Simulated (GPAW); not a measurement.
# 1T-NiO2 monolayer: work function by functional and basis, part 3 of 3

Aim: the work function of both faces of 1T-NiO2 monolayer, and its spread over functionals and bases. Where a layer proves gapped, the work function hangs on where the smearing puts the Fermi level, and the band edges take its place.

GPAW 26.7.0; GPAW, PAW setups; layer in a repeated cell with vacuum, relaxation of atoms and in-plane cell (the session's first sound run).

So far, upper work function (eV): step 3 (the slab's potential, PBE, GPAW) 7.47; step 5 (self-consistent run: xc = "LDA") 7.80; step 6 (self-consistent run: xc = "vdW-DF2", GPAW, PAW setups, GPAW) 8.12; step 7 (self-consistent run: xc = "RPBE") 7.33; step 8 (OptPBE vdW: xc = "optPBE-vdW", GPAW, PAW setups, GPAW) 7.79.

## 9. Real-space grid: mode = "fd"

A real-space grid is a second complete basis, so it checks the plane-wave result.

run.py

```python
import json
import numpy as np
from ase import Atoms
from gpaw import GPAW

slab = Atoms(
    ['O', 'Ni', 'O'],
    positions=[
        [1.39939, 0.80794, 7.00000],
        [-0.00000, -0.00000, 7.96872],
        [-0.00000, 1.61588, 8.93744]],
    cell=[[2.79879, -0.0, 0.0], [-1.39939, 2.42382, 0.0], [0.0, 0.0, 15.9374]],
    pbc=[True, True, False])

slab.calc = GPAW(mode='fd', h=0.18, xc='PBE', kpts={'size': (12, 12, 1), 'gamma': True},
                 occupations={'name': 'fermi-dirac', 'width': 0.05}, nbands='160%',
                 convergence={'density': 1e-05}, maxiter=200,
                 poissonsolver={'dipolelayer': 'xy'},
                 symmetry={'tolerance': 1e-3}, txt='slab.txt')
result = {}
energy = slab.get_potential_energy()
fermi = slab.calc.get_fermi_level()
v = slab.calc.get_electrostatic_potential().mean((0, 1)) - fermi
n = slab.calc.get_pseudo_density().mean((0, 1))
L = slab.cell[2, 2]
z = np.arange(len(v)) * L / len(v)
low, high = slab.positions[:, 2].min(), slab.positions[:, 2].max()
below, above = np.interp([low - 4.8, high + 4.8], z, v)
slopes = [np.interp(x, z, np.gradient(v, z)) for x in (low - 4.8, high + 4.8)]
eps = np.array([[slab.calc.get_eigenvalues(k, s) for k in range(len(slab.calc.get_ibz_k_points()))]
                for s in range(slab.calc.get_number_of_spins())]) - fermi
top, bottom = eps[eps < 0].max(), eps[eps > 0].min()
dipole = slab.get_dipole_moment()[2]
print(f'energy {energy:.4f} eV, Fermi level {fermi:.4f} eV, dipole {dipole:.5f} e A')
print(f'potential 4.8 A off the faces, from the Fermi level: lower {below:.4f} eV, upper {above:.4f} eV')
print(f'slope of the potential there: lower {slopes[0]:.5f}, upper {slopes[1]:.5f} eV/A')
print(f'nearest levels on the mesh: {top:.4f} and {bottom:.4f} eV')
print('magnetic moment', round(slab.get_magnetic_moment(), 3))
result.update(energy=energy, fermi=fermi, dipole=dipole, below=below, above=above, slopes=slopes, edges=[top, bottom],
              z=z.tolist(), v=v.tolist(), n=n.tolist(), positions=slab.positions.tolist(),
              forces=slab.get_forces(apply_constraint=False).tolist(), moments=slab.get_magnetic_moments().tolist())
json.dump(result, open('result.json', 'w'))
```

Run with:

```sh
OMP_NUM_THREADS=1 OPENBLAS_NUM_THREADS=1 python run.py
```

Wall time 36 s (1 thread of Arm Neoverse V2, shared host); peak memory 0.27 GiB.

This step gave:

- dipole along the normal: 3.82e-4 e·Å
- levels nearest the Fermi level on the mesh: -0.6937, 0.6681 eV from the Fermi level
- upper work function: 7.476 eV
- lower work function: 7.484 eV
- upper ionisation energy: 8.170 eV

The highest filled level lies 0.694 eV under the Fermi level, so the ionisation energy from the upper face is 7.476 + 0.694 = 8.170 eV, against 8.158 eV in the base run.

## 10. Atomic orbitals: mode = "lcao"

Atom-centred orbitals end a few angstrom from the surface, which tests how much the density's tail matters.

run.py: that of step 9 with these lines changed.

```diff
@@ -14,4 +14,4 @@
 
-slab.calc = GPAW(mode='fd', h=0.18, xc='PBE', kpts={'size': (12, 12, 1), 'gamma': True},
-                 occupations={'name': 'fermi-dirac', 'width': 0.05}, nbands='160%',
+slab.calc = GPAW(mode='lcao', basis='dzp', h=0.18, xc='PBE', kpts={'size': (12, 12, 1), 'gamma': True},
+                 occupations={'name': 'fermi-dirac', 'width': 0.05}, nbands='120%',
                  convergence={'density': 1e-05}, maxiter=200,
```

It took 29 s on 1 thread; peak memory 0.18 GiB.

This step gave:

- dipole along the normal: 3.83e-4 e·Å
- levels nearest the Fermi level on the mesh: -0.6965, 0.6712 eV from the Fermi level
- upper work function: 7.553 eV
- lower work function: 7.561 eV
- upper ionisation energy: 8.250 eV

The highest filled level lies 0.697 eV under the Fermi level, so the ionisation energy from the upper face is 7.553 + 0.697 = 8.250 eV, against 8.158 eV in the base run.

## 11. All levels side by side

Times are for 1 thread of Arm Neoverse V2, shared host. Results by setting:

```
no.         run  upper ionisation energy (eV)  time  memory (GiB)
  1          pw                         8.158  17 s          0.18
  2      revPBE                         8.033  17 s          0.18
  3         LDA                         8.431  16 s          0.17
  4     vdW DF2                         8.866  22 s          0.28
  5        RPBE                         8.033  17 s          0.18
  6  optPBE vdW                         8.506  22 s          0.28
  7          fd                         8.170  36 s          0.27
  8        lcao                         8.250  29 s          0.18
```

## 12. Side by side

Results and costs are gathered.

This step: comparison of work functions, dipole and cost (GPAW 26.7.0).

Ladder, by row:

```
      step  code  work function, upper (eV)  work function, lower (eV)  dipole (e Å)  wall time (s)  peak memory (GiB)  threads
        pw  GPAW                      7.465                      7.474       3.91e-4          16.76               0.18        1
    revPBE  GPAW                      7.329                      7.337       3.91e-4          16.86               0.18        1
       LDA  GPAW                      7.799                      7.807       3.91e-4          16.02               0.17        1
   vdW-DF2  GPAW                      8.116                      8.124       3.91e-4          21.56               0.28        1
      RPBE  GPAW                      7.327                      7.335       3.91e-4          16.77               0.18        1
optPBE-vdW  GPAW                      7.786                      7.794       3.90e-4          21.55               0.28        1
        fd  GPAW                      7.476                      7.484       3.82e-4          35.68               0.27        1
      lcao  GPAW                      7.553                      7.561       3.83e-4          29.06               0.18        1
```

## 13. Results

* work function, upper and lower face (Fermi level placed in the gap by the smearing): 7.465 and 7.474 eV
* ionisation energy from the upper face (highest filled level on the mesh): 8.16 eV
* electron affinity from the upper face (lowest empty Kohn-Sham level on the mesh): 6.80 eV
* dipole along the normal: 3.9e-4 e Å, near the numerical noise

What this shows: With plane waves and PBE the ionisation energy from the upper face is 8.16 eV and the Kohn-Sham electron affinity 6.80 eV. The levels nearest the Fermi level on the mesh lie 1.36 eV apart, so the slab is gapped there: the smearing puts the Fermi level inside the gap, and from either face the ionisation energy is the work function plus 0.69 eV. Both are Kohn-Sham levels on the mesh, and semilocal gaps are too small, so the affinity tends to come out too large and the ionisation energy too small. Work functions of a gapped slab move with the place of the Fermi level in the gap; over the runs without a planted fault the highest filled level on the mesh lies 8.03 (revPBE) to 8.87 eV (vdW-DF2) under the upper vacuum level. The starting lattice was a guess from atomic radii; the relaxation moved it by 8 %. The small printed dipole stands for a step of -10 meV from the lower to the upper face, and the probes find -8.3 meV; values this small are near the numerical noise of both. The runs had no spin polarisation, so a magnetic state, which thin layers of d-metal atoms can have, wasn't tested. The layer's cell and atoms come from the relaxation; spin-orbit coupling and temperature are left out.

[Logs are printed without paths, hosts, clocks, repeated set-up lines and the standing remarks that a program may print on its own settings, such as how far it seeks lower states.]

[Hosts, paths, dates, database ids (printed as entryN), source tags and the programs' standing remarks are cut or masked in the printed files.]
